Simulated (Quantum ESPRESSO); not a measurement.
# puckered GeS, 1 layer, stepped through strain along the second axis, part 4 of 7

Wanted: a table for puckered GeS, 1 layer against strain along the second axis, and what can be fitted to it.

Quantum ESPRESSO 7.5; plane-wave DFT, PBE, GBRV ultrasoft pseudopotentials.

So far. Step 2 (Relaxing cell and ions of the reference):  The last row is no step: it is a fresh SCF in the final cell with a new plane-wave basis, -0 meV from the row before. Step 3 (Relaxation with pw.x, -4 %): The relaxation lowers the energy by 1 meV an atom.

### 6. Bands along a path, -4 %

Bands along a path place the edges.

Input file m0.bands.in:

```
&control
  prefix = 'm0.bands'
  outdir = './out'
  pseudo_dir = './pseudo'
  calculation = 'bands'
/
&system
  ibrav = 0
  nat = 4
  ntyp = 2
  ecutwfc = 40
  ecutrho = 200
  occupations = 'smearing'
  smearing = 'fd'
  degauss = 0.002
  nbnd = 26
/
&electrons
  conv_thr = 1e-07
  mixing_beta = 0.4
  electron_maxstep = 120
  mixing_mode = 'plain'
/
ATOMIC_SPECIES
  Ge  72.6300  ge_pbe_v1.4.uspp.F.UPF
  S   32.0600  s_pbe_v1.4.uspp.F.UPF
CELL_PARAMETERS angstrom
  4.51461824500000 0.00000000000000 0.00000000000000
  0.00000000000000 3.49477729152000 0.00000000000000
  0.00000000000000 0.00000000000000 17.44000000000000
ATOMIC_POSITIONS crystal
  Ge  0.065899638500 0.000000000000 0.425642066900
  S   0.434100361500 0.500000000000 0.438991188700
  S   0.934100361500 0.000000000000 0.561008811300
  Ge  0.565899638500 0.500000000000 0.574357933100
K_POINTS crystal_b
5
  0.0000000000 0.0000000000 0.0000000000 12
  0.5000000000 0.0000000000 0.0000000000 12
  0.5000000000 0.5000000000 0.0000000000 12
  0.0000000000 0.5000000000 0.0000000000 12
  0.0000000000 0.0000000000 0.0000000000 1
```

Launch:

```sh
$ cp -r out/m0.scf.save out/m0.bands.save
$ cp out/m0.scf.xml out/m0.bands.xml
$ OMP_NUM_THREADS=1 mpirun -n 4 pw.x -nk 4 -in m0.bands.in > m0.bands.out
```

The log of the run:

```text
[banner, memory and clock lines left out]
Program PWSCF v.7.5 starts

          URL

     Atomic positions and unit cell read from directory:
     ./out/m0.bands.save/

     Message from routine setup:
     using ibrav=0 with symmetry is DISCOURAGED, use correct ibrav instead

     G-vector sticks info

     bravais-lattice index     =            0
     lattice parameter (alat)  =       8.5314  a.u.
     unit-cell volume          =    1856.8791 (a.u.)^3
     number of atoms/cell      =            4
     number of atomic types    =            2
     number of electrons       =        40.00
     number of Kohn-Sham states=           26
     kinetic-energy cutoff     =      40.0000  Ry
     charge density cutoff     =     200.0000  Ry
     Exchange-correlation=  SLA  PW   PBX  PBC
                           (   1   4   3   4   0   0   0)

     celldm(1)=   8.531392  celldm(2)=   0.000000  celldm(3)=   0.000000
     celldm(4)=   0.000000  celldm(5)=   0.000000  celldm(6)=   0.000000

     crystal axes: (cart. coord. in units of alat)
               a(1) = (   1.000000   0.000000   0.000000 )
               a(2) = (   0.000000   0.774103   0.000000 )
               a(3) = (   0.000000   0.000000   3.863007 )

     reciprocal axes: (cart. coord. in units 2 pi/alat)
               b(1) = (  1.000000  0.000000  0.000000 )
               b(2) = (  0.000000  1.291819  0.000000 )
               b(3) = (  0.000000  0.000000  0.258866 )

     PseudoPot. # 1 for Ge read from file:
     ./pseudo/ge_pbe_v1.4.uspp.F.UPF
     Pseudo is Ultrasoft + core correction, Zval = 14.0
     Generated by new atomic code, or converted to UPF format
     Using radial grid of  873 points,  6 beta functions with:
                l(1) =   0
                l(2) =   0
                l(3) =   1
                l(4) =   1
                l(5) =   2
                l(6) =   2
     Q(r) pseudized with  8 coefficients,  rinner =    1.400   1.400   1.400
                                                       1.400   1.400

     PseudoPot. # 2 for S  read from file:
     ./pseudo/s_pbe_v1.4.uspp.F.UPF
     Pseudo is Ultrasoft + core correction, Zval =  6.0
     Generated by new atomic code, or converted to UPF format
     Using radial grid of  907 points,  6 beta functions with:
                l(1) =   0
                l(2) =   0
                l(3) =   1
                l(4) =   1
                l(5) =   2
                l(6) =   2
     Q(r) pseudized with  8 coefficients,  rinner =    1.300   1.300   1.300
                                                       1.300   1.300

     atomic species   valence    mass     pseudopotential
     Ge               14.00    72.63000     Ge( 1.00)
     S                 6.00    32.06000     S ( 1.00)

      4 Sym. Ops. (no inversion) found ( 2 have fractional translation)

   Cartesian axes

     site n.     atom                  positions (alat units)
         1        Ge     tau(   1) = (   0.0658996   0.0000000   1.6442581  )
         2        S      tau(   2) = (   0.4341004   0.3870513   1.6958259  )
         3        S      tau(   3) = (   0.9341004   0.0000000   2.1671807  )
         4        Ge     tau(   4) = (   0.5658996   0.3870513   2.2187485  )

     number of k points=    49  Fermi-Dirac smearing, width (Ry)=  0.0020
                       cart. coord. in units 2pi/alat
        k(    1) = (   0.0000000   0.0000000   0.0000000), wk =   0.0408163
        k(    2) = (   0.0416667   0.0000000   0.0000000), wk =   0.0408163
        k(    3) = (   0.0833333   0.0000000   0.0000000), wk =   0.0408163
        k(    4) = (   0.1250000   0.0000000   0.0000000), wk =   0.0408163
        k(    5) = (   0.1666667   0.0000000   0.0000000), wk =   0.0408163
        k(    6) = (   0.2083333   0.0000000   0.0000000), wk =   0.0408163
        k(    7) = (   0.2500000   0.0000000   0.0000000), wk =   0.0408163
        k(    8) = (   0.2916667   0.0000000   0.0000000), wk =   0.0408163
        k(    9) = (   0.3333333   0.0000000   0.0000000), wk =   0.0408163
        k(   10) = (   0.3750000   0.0000000   0.0000000), wk =   0.0408163
        k(   11) = (   0.4166667   0.0000000   0.0000000), wk =   0.0408163
        k(   12) = (   0.4583333   0.0000000   0.0000000), wk =   0.0408163
        k(   13) = (   0.5000000   0.0000000   0.0000000), wk =   0.0408163
        k(   14) = (   0.5000000   0.0538258   0.0000000), wk =   0.0408163
        k(   15) = (   0.5000000   0.1076515   0.0000000), wk =   0.0408163
        k(   16) = (   0.5000000   0.1614773   0.0000000), wk =   0.0408163
        k(   17) = (   0.5000000   0.2153031   0.0000000), wk =   0.0408163
        k(   18) = (   0.5000000   0.2691289   0.0000000), wk =   0.0408163
        k(   19) = (   0.5000000   0.3229546   0.0000000), wk =   0.0408163
        k(   20) = (   0.5000000   0.3767804   0.0000000), wk =   0.0408163
        k(   21) = (   0.5000000   0.4306062   0.0000000), wk =   0.0408163
        k(   22) = (   0.5000000   0.4844320   0.0000000), wk =   0.0408163
        k(   23) = (   0.5000000   0.5382577   0.0000000), wk =   0.0408163
        k(   24) = (   0.5000000   0.5920835   0.0000000), wk =   0.0408163
        k(   25) = (   0.5000000   0.6459093   0.0000000), wk =   0.0408163
        k(   26) = (   0.4583333   0.6459093   0.0000000), wk =   0.0408163
        k(   27) = (   0.4166667   0.6459093   0.0000000), wk =   0.0408163
        k(   28) = (   0.3750000   0.6459093   0.0000000), wk =   0.0408163
        k(   29) = (   0.3333333   0.6459093   0.0000000), wk =   0.0408163
        k(   30) = (   0.2916667   0.6459093   0.0000000), wk =   0.0408163
        k(   31) = (   0.2500000   0.6459093   0.0000000), wk =   0.0408163
        k(   32) = (   0.2083333   0.6459093   0.0000000), wk =   0.0408163
        k(   33) = (   0.1666667   0.6459093   0.0000000), wk =   0.0408163
        k(   34) = (   0.1250000   0.6459093   0.0000000), wk =   0.0408163
        k(   35) = (   0.0833333   0.6459093   0.0000000), wk =   0.0408163
        k(   36) = (   0.0416667   0.6459093   0.0000000), wk =   0.0408163
        k(   37) = (   0.0000000   0.6459093   0.0000000), wk =   0.0408163
        k(   38) = (   0.0000000   0.5920835   0.0000000), wk =   0.0408163
        k(   39) = (   0.0000000   0.5382577   0.0000000), wk =   0.0408163
        k(   40) = (   0.0000000   0.4844320   0.0000000), wk =   0.0408163
        k(   41) = (   0.0000000   0.4306062   0.0000000), wk =   0.0408163
        k(   42) = (   0.0000000   0.3767804   0.0000000), wk =   0.0408163
        k(   43) = (   0.0000000   0.3229546   0.0000000), wk =   0.0408163
        k(   44) = (   0.0000000   0.2691289   0.0000000), wk =   0.0408163
[...]
4.8404   4.8404

          k = 0.5000 0.5921 0.0000 (  7928 PWs)   bands (ev):

   -25.4706 -25.4706 -25.4514 -25.4514 -25.4226 -25.4226 -25.4173 -25.4173
   -25.3917 -25.3917 -13.6578 -13.6578  -9.0137  -9.0137  -5.6842  -5.6842
    -4.9606  -4.9606  -2.5165  -2.5165   2.1347   2.1347   3.1429   3.1429
     4.7748   4.7748

          k = 0.5000 0.6459 0.0000 (  7924 PWs)   bands (ev):

   -25.4707 -25.4707 -25.4512 -25.4512 -25.4227 -25.4227 -25.4173 -25.4173
   -25.3916 -25.3916 -13.6352 -13.6352  -9.0349  -9.0349  -5.5897  -5.5897
    -5.1026  -5.1026  -2.5090  -2.5090   2.1265   2.1265   3.1765   3.1765
     4.7449   4.7449

          k = 0.4583 0.6459 0.0000 (  7924 PWs)   bands (ev):

   -25.4707 -25.4707 -25.4512 -25.4512 -25.4227 -25.4227 -25.4173 -25.4173
   -25.3916 -25.3916 -13.6383 -13.6383  -9.0375  -9.0375  -5.5931  -5.5931
    -5.0659  -5.0659  -2.5088  -2.5088   2.1157   2.1157   3.1222   3.1222
     4.7286   4.7286

          k = 0.4167 0.6459 0.0000 (  7910 PWs)   bands (ev):

   -25.4707 -25.4707 -25.4511 -25.4511 -25.4227 -25.4227 -25.4174 -25.4174
   -25.3916 -25.3916 -13.6476 -13.6476  -9.0452  -9.0452  -5.5936  -5.5936
    -4.9670  -4.9670  -2.5075  -2.5075   2.0736   2.0736   2.9832   2.9832
     4.6633   4.6633

          k = 0.3750 0.6459 0.0000 (  7886 PWs)   bands (ev):

   -25.4706 -25.4706 -25.4511 -25.4511 -25.4226 -25.4226 -25.4175 -25.4175
   -25.3916 -25.3916 -13.6621 -13.6621  -9.0580  -9.0580  -5.5753  -5.5753
    -4.8258  -4.8258  -2.5038  -2.5038   1.9701   1.9701   2.8216   2.8216
     4.5110   4.5110

          k = 0.3333 0.6459 0.0000 (  7892 PWs)   bands (ev):

   -25.4704 -25.4704 -25.4511 -25.4511 -25.4226 -25.4226 -25.4177 -25.4177
   -25.3916 -25.3916 -13.6808 -13.6808  -9.0753  -9.0753  -5.5290  -5.5290
    -4.6588  -4.6588  -2.4954  -2.4954   1.7738   1.7738   2.7020   2.7020
     4.2440   4.2440

          k = 0.2917 0.6459 0.0000 (  7920 PWs)   bands (ev):

   -25.4703 -25.4703 -25.4510 -25.4510 -25.4225 -25.4225 -25.4179 -25.4179
   -25.3916 -25.3916 -13.7023 -13.7023  -9.0965  -9.0965  -5.4522  -5.4522
    -4.4790  -4.4790  -2.4803  -2.4803   1.4966   1.4966   2.6403   2.6403
     3.8788   3.8788

          k = 0.2500 0.6459 0.0000 (  7936 PWs)   bands (ev):

   -25.4701 -25.4701 -25.4510 -25.4510 -25.4224 -25.4224 -25.4182 -25.4182
   -25.3916 -25.3916 -13.7250 -13.7250  -9.1201  -9.1201  -5.3479  -5.3479
    -4.2975  -4.2975  -2.4576  -2.4576   1.1863   1.1863   2.6135   2.6135
     3.4571   3.4571

          k = 0.2083 0.6459 0.0000 (  7948 PWs)   bands (ev):

   -25.4699 -25.4699 -25.4509 -25.4509 -25.4223 -25.4223 -25.4185 -25.4185
   -25.3916 -25.3916 -13.7474 -13.7474  -9.1443  -9.1443  -5.2228  -5.2228
    -4.1237  -4.1237  -2.4300  -2.4300   0.8881   0.8881   2.6006   2.6006
     3.0153   3.0153

          k = 0.1667 0.6459 0.0000 (  7944 PWs)   bands (ev):

   -25.4698 -25.4698 -25.4509 -25.4509 -25.4222 -25.4222 -25.4188 -25.4188
   -25.3916 -25.3916 -13.7679 -13.7679  -9.1674  -9.1674  -5.0878  -5.0878
    -3.9651  -3.9651  -2.4050  -2.4050   0.6383   0.6383   2.5608   2.5608
     2.6105   2.6105

          k = 0.1250 0.6459 0.0000 (  7948 PWs)   bands (ev):

   -25.4696 -25.4696 -25.4508 -25.4508 -25.4220 -25.4220 -25.4190 -25.4190
   -25.3916 -25.3916 -13.7852 -13.7852  -9.1875  -9.1875  -4.9569  -4.9569
    -3.8267  -3.8267  -2.3939  -2.3939   0.4653   0.4653   2.1673   2.1673
     2.5892   2.5892

          k = 0.0833 0.6459 0.0000 (  7948 PWs)   bands (ev):

   -25.4695 -25.4695 -25.4508 -25.4508 -25.4219 -25.4219 -25.4192 -25.4192
   -25.3916 -25.3916 -13.7984 -13.7984  -9.2030  -9.2030  -4.8465  -4.8465
    -3.7134  -3.7134  -2.4036  -2.4036   0.3826   0.3826   1.8149   1.8149
     2.5831   2.5831

          k = 0.0417 0.6459 0.0000 (  7934 PWs)   bands (ev):

   -25.4695 -25.4695 -25.4508 -25.4508 -25.4218 -25.4218 -25.4194 -25.4194
   -25.3916 -25.3916 -13.8067 -13.8067  -9.2128  -9.2128  -4.7725  -4.7725
    -3.6348  -3.6348  -2.4252  -2.4252   0.3724   0.3724   1.5589   1.5589
     2.5792   2.5792

          k = 0.0000 0.6459 0.0000 (  7918 PWs)   bands (ev):

   -25.4694 -25.4694 -25.4508 -25.4508 -25.4218 -25.4218 -25.4194 -25.4194
   -25.3916 -25.3916 -13.8095 -13.8095  -9.2162  -9.2162  -4.7465  -4.7465
    -3.6058  -3.6058  -2.4367  -2.4367   0.3815   0.3815   1.4608   1.4608
     2.5777   2.5777

          k = 0.0000 0.5921 0.0000 (  7920 PWs)   bands (ev):

   -25.4694 -25.4692 -25.4515 -25.4506 -25.4219 -25.4215 -25.4198 -25.4190
   -25.3921 -25.3914 -13.9979 -13.6536  -9.3940  -8.9706  -4.8345  -4.7115
    -3.6560  -3.5871  -2.4495  -2.3792   0.2552   0.5681   1.3266   1.7190
     2.2553   2.9052

          k = 0.0000 0.5383 0.0000 (  7922 PWs)   bands (ev):

   -25.4690 -25.4686 -25.4527 -25.4509 -25.4218 -25.4209 -25.4202 -25.4187
   -25.3929 -25.3914 -14.2052 -13.5425  -9.4957  -8.6703  -4.9418  -4.7484
    -3.7542  -3.5780  -2.4366  -2.2728   0.1854   0.8171   1.3436   1.9271
     2.0924   3.2187

          k = 0.0000 0.4844 0.0000 (  7944 PWs)   bands (ev):

   -25.4684 -25.4677 -25.4541 -25.4518 -25.4220 -25.4202 -25.4201 -25.4183
   -25.3938 -25.3916 -14.4188 -13.4830  -9.5213  -8.3304  -5.0368  -4.8482
    -3.8936  -3.5730  -2.4199  -2.1328   0.1883   1.1019   1.5068   1.6817
     2.4938   3.4913

          k = 0.0000 0.4306 0.0000 (  7949 PWs)   bands (ev):

   -25.4677 -25.4666 -25.4558 -25.4532 -25.4224 -25.4197 -25.4192 -25.4180
   -25.3949 -25.3919 -14.6285 -13.4730  -9.4824  -7.9673  -5.0952  -4.9858
    -4.0547  -3.5725  -2.4209  -1.9815   0.2923   1.2189   1.6674   1.7841
     2.9499   3.6777

          k = 0.0000 0.3768 0.0000 (  7965 PWs)   bands (ev):

   -25.4673 -25.4653 -25.4573 -25.4550 -25.4229 -25.4190 -25.4183 -25.4174
   -25.3960 -25.3923 -14.8263 -13.5029  -9.4000  -7.5991  -5.1380  -5.1010
    -4.2171  -3.5667  -2.4524  -1.8375   0.5116   1.0446   2.0029   2.1343
     3.4281   3.7202

          k = 0.0000 0.3230 0.0000 (  7945 PWs)   bands (ev):

   -25.4674 -25.4639 -25.4582 -25.4570 -25.4235 -25.4182 -25.4180 -25.4163
   -25.3971 -25.3928 -15.0066 -13.5589  -9.2987  -7.2461  -5.2884  -5.0499
    -4.3607  -3.5383  -2.5113  -1.7129   0.8350   0.8454   2.3936   2.5104
     3.6330   3.8903

          k = 0.0000 0.2691 0.0000 (  7959 PWs)   bands (ev):

   -25.4684 -25.4626 -25.4591 -25.4583 -25.4241 -25.4178 -25.4173 -25.4150
   -25.3982 -25.3932 -15.1648 -13.6273  -9.2002  -6.9295  -5.4265  -4.9628
    -4.4533  -3.4716  -2.5828  -1.6132   0.6687   1.2346   2.7279   2.8455
     3.5138   4.1524

          k = 0.0000 0.2153 0.0000 (  7939 PWs)   bands (ev):

   -25.4699 -25.4622 -25.4603 -25.4578 -25.4247 -25.4177 -25.4165 -25.4137
   -25.3991 -25.3937 -15.2979 -13.6965  -9.1180  -6.6680  -5.5457  -4.9105
    -4.4291  -3.3631  -2.6478  -1.5390   0.5220   1.6733   2.8553   3.0314
     3.4501   4.0101

          k = 0.0000 0.1615 0.0000 (  7937 PWs)   bands (ev):

   -25.4714 -25.4636 -25.4597 -25.4571 -25.4251 -25.4176 -25.4157 -25.4127
   -25.3998 -25.3940 -15.4034 -13.7580  -9.0575  -6.4720  -5.6415  -4.9337
    -4.2693  -3.2323  -2.6851  -1.4880   0.4075   2.1009   2.6632   3.0320
     3.4338   3.8752

          k = 0.0000 0.1077 0.0000 (  7945 PWs)   bands (ev):

   -25.4727 -25.4650 -25.4589 -25.4564 -25.4255 -25.4176 -25.4151 -25.4118
   -25.4004 -25.3943 -15.4799 -13.8057  -9.0181  -6.3414  -5.7112  -4.9796
    -4.0652  -3.1258  -2.6721  -1.4560   0.3258   2.3231   2.4315   2.9844
     3.3921   3.7759

          k = 0.0000 0.0538 0.0000 (  7959 PWs)   bands (ev):

   -25.4736 -25.4659 -25.4584 -25.4560 -25.4257 -25.4176 -25.4148 -25.4113
   -25.4007 -25.3944 -15.5262 -13.8358  -8.9964  -6.2686  -5.7532  -5.0140
    -3.9023  -3.0760  -2.6198  -1.4390   0.2768   2.0456   2.5599   2.9696
     3.4118   3.7158

          k = 0.0000 0.0000 0.0000 (  7959 PWs)   bands (ev):

   -25.4739 -25.4662 -25.4582 -25.4558 -25.4258 -25.4176 -25.4147 -25.4111
   -25.4008 -25.3945 -15.5417 -13.8461  -8.9896  -6.2454  -5.7673  -5.0263
    -3.8401  -3.0647  -2.5907  -1.4337   0.2605   1.9414   2.5678   2.9678
     3.4569   3.6957

     XML data file, pseudopotentials, collected wavefunctions

                                        0.00s GPU  (     591 calls)
```

The job ended after 39 s (4 MPI ranks of Arm Neoverse V1, shared host; peak memory 0.39 GiB; 2.6 min of CPU time).

Read from the output:

| Item | Value |
| --- | --- |
| conduction bottom, on the run's zero | 0.1854 eV |
| gap by band count | 1.510 eV |

Band numbers count within the set of bands kept for display. The electronic bands at the labelled points (eV, zero at the highest filled level of the SCF mesh; v1 is the highest filled band, c1 the lowest empty one):

```
  point     v4     v3     v2     v1    c1    c2    c3    c4
      Γ  -2.52  -1.74  -1.27  -0.11  1.59  3.27  3.89  4.29
halfway  -2.27  -1.34  -0.85  -0.56  2.25  2.87  3.41  4.28
      X  -1.73  -1.73  -0.33  -0.33  2.67  2.67  3.61  3.61
halfway  -2.49  -2.49  -0.90  -0.90  3.26  3.26  4.18  4.18
      S  -3.78  -3.78  -1.18  -1.18  3.45  3.45  4.50  4.50
halfway  -2.97  -2.97  -1.13  -1.13  2.51  2.51  3.94  3.94
      Y  -2.28  -2.28  -1.11  -1.11  1.71  1.71  2.79  2.79
halfway  -3.04  -2.21  -1.19  -0.39  2.16  2.17  3.72  3.84
      Γ  -2.52  -1.74  -1.27  -0.11  1.59  3.27  3.89  4.29
```

Along this path the valence top lies near X and the conduction bottom near Y.

(Part 4 of 7 ends here.)

[Logs are printed without paths, hosts, clocks, repeated set-up lines and the standing remarks that a program may print on its own settings, such as how far it seeks lower states.]

[Hosts, paths, dates, database ids (printed as entryN), source tags and the programs' standing remarks are cut or masked in the printed files.]

[Maps of the electrostatic potential energy from the unnamed code leave out the sawtooth potential of an applied field or a dipole correction, so their vacuum need not be flat; planar profiles and work functions include it.]
